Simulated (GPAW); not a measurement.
Consider zinc-blende (ZnS)1-x(ZnSe)x, x = 0.5.

```xyz
16
Lattice="0.0000 5.5390 5.5390 5.5390 0.0000 5.5390 5.5390 5.5390 0.0000" Properties=species:S:1:pos:R:3 pbc="T T T"
Zn   11.0048    5.5507    5.5363
Se    1.3998    1.3800    1.3838
Zn    8.3228    2.8581    5.5549
S     4.1660    4.1671    1.3949
Zn    8.3395   11.0388    8.3586
S     4.1543    1.3881    4.1484
Zn    5.5041    2.8089    2.8093
S     6.9276    4.1486    4.1591
Zn    5.4991    2.8044    8.2581
Se    1.3804    4.1541    4.1576
Zn    2.8011    5.5136    2.7346
Se    4.1579    6.9290    4.1669
Zn    2.8509    2.7722    5.5359
S     4.1466    4.1638    6.9244
Zn    5.5458    5.4587    5.5402
Se    6.9170    6.9372    6.9193
```

Absorber: atom 1, with 2 S at 2.35 Å and 2 Se at 2.44 Å (distorted tetrahedral). Method: GPAW, PBE, excited-electron core hole (neutral cell), 16-atom cell with 7.8 Å between holes, 4×4×4 k points, dipole transitions, Gaussian full width 1.67 eV up to 4 eV, rising linearly to 3.5 eV at 25 eV.

What does the Zn K edge look like?

Main maxima up to 27 eV above the zero (height): 5.0 eV (2.03), 8.8 eV (1.01) and 12.4 eV (1.09). A K edge sees empty p states on the absorber. The total-energy difference is 9692.66 eV. One term is added: -30.96 eV, since the hole is spin-paired here and a spin-polarised one costs that much less in the free atom (computed apart). The photon energy is then 9661.70 eV. The tabulated edge of the element is 9659 eV. The functional leaves an error of a few eV in such absolute values.

The Zn K spectrum (energy from the bottom of the conduction band, which holds the excited electron; intensity scaled to a mean of 1 over the first 20 eV):

```
E (eV)  intensity
  -2.0       0.00
  -1.5       0.00
  -1.0       0.00
  -0.5       0.01
   0.0       0.02
   0.5       0.08
   1.0       0.19
   1.5       0.39
   2.0       0.66
   2.5       0.92
   3.0       1.12
   3.5       1.31
   4.0       1.61
   4.5       1.92
   5.0       2.03
   5.5       1.82
   6.0       1.43
   6.5       1.08
   7.0       0.89
   7.5       0.87
   8.0       0.93
   8.5       1.00
   9.0       1.00
   9.5       0.95
  10.0       0.90
  10.5       0.90
  11.0       0.95
  11.5       1.02
  12.0       1.07
  12.5       1.09
  13.0       1.08
  13.5       1.05
  14.0       1.03
  14.5       1.01
  15.0       0.99
  15.5       0.96
  16.0       0.93
  16.5       0.91
  17.0       0.90
  17.5       0.90
  18.0       0.90
  18.5       0.89
  19.0       0.86
  19.5       0.83
  20.0       0.79
  20.5       0.77
  21.0       0.77
  21.5       0.79
  22.0       0.81
  22.5       0.84
  23.0       0.85
  23.5       0.86
  24.0       0.85
  24.5       0.85
  25.0       0.86
  25.5       0.88
  26.0       0.91
  26.5       0.94
  27.0       0.96
  27.5       0.97
  28.0       0.97
```

The script folds with a Gaussian, whereas the core hole's own line is a Lorentzian, so the onset is too steep and the first peak too high. Lifetime broadening is put in by hand, and intensities beyond about 20 eV depend on it and on the partial waves.

Wall times of the underlying runs (GPAW, PBE, Zn2SeS, 16 atoms, k-mesh 3×3×3, cutoff 400 eV), all on 4 MPI ranks of Arm Neoverse V2, shared host:

| run | spectrum's k-mesh | empty bands | core hole | wall time |
| --- | --- | --- | --- | --- |
| SCF | – | – | – | 1.7 min |
| core-level spectrum | 4×4×4 | 174 | XCH | 7 min |

[Banner, clock and machine lines of the logs are left out without a mark of their own.]

[Logs are printed without paths, hosts, clocks, repeated set-up lines and the standing remarks that a program may print on its own settings, such as how far it seeks lower states.]

[Hosts, paths, dates, database ids (printed as entryN), source tags and the programs' standing remarks are cut or masked in the printed files.]

[Lists of maxima count a maximum above −3 eV only where it reaches 4 % of the highest in the window and stands out from its surroundings by 2 % of it (1.5 % where it reaches 55 %); shoulders and weaker maxima are passed over, and of the rest the first, up to two pre-edge ones and the few strongest are named.]
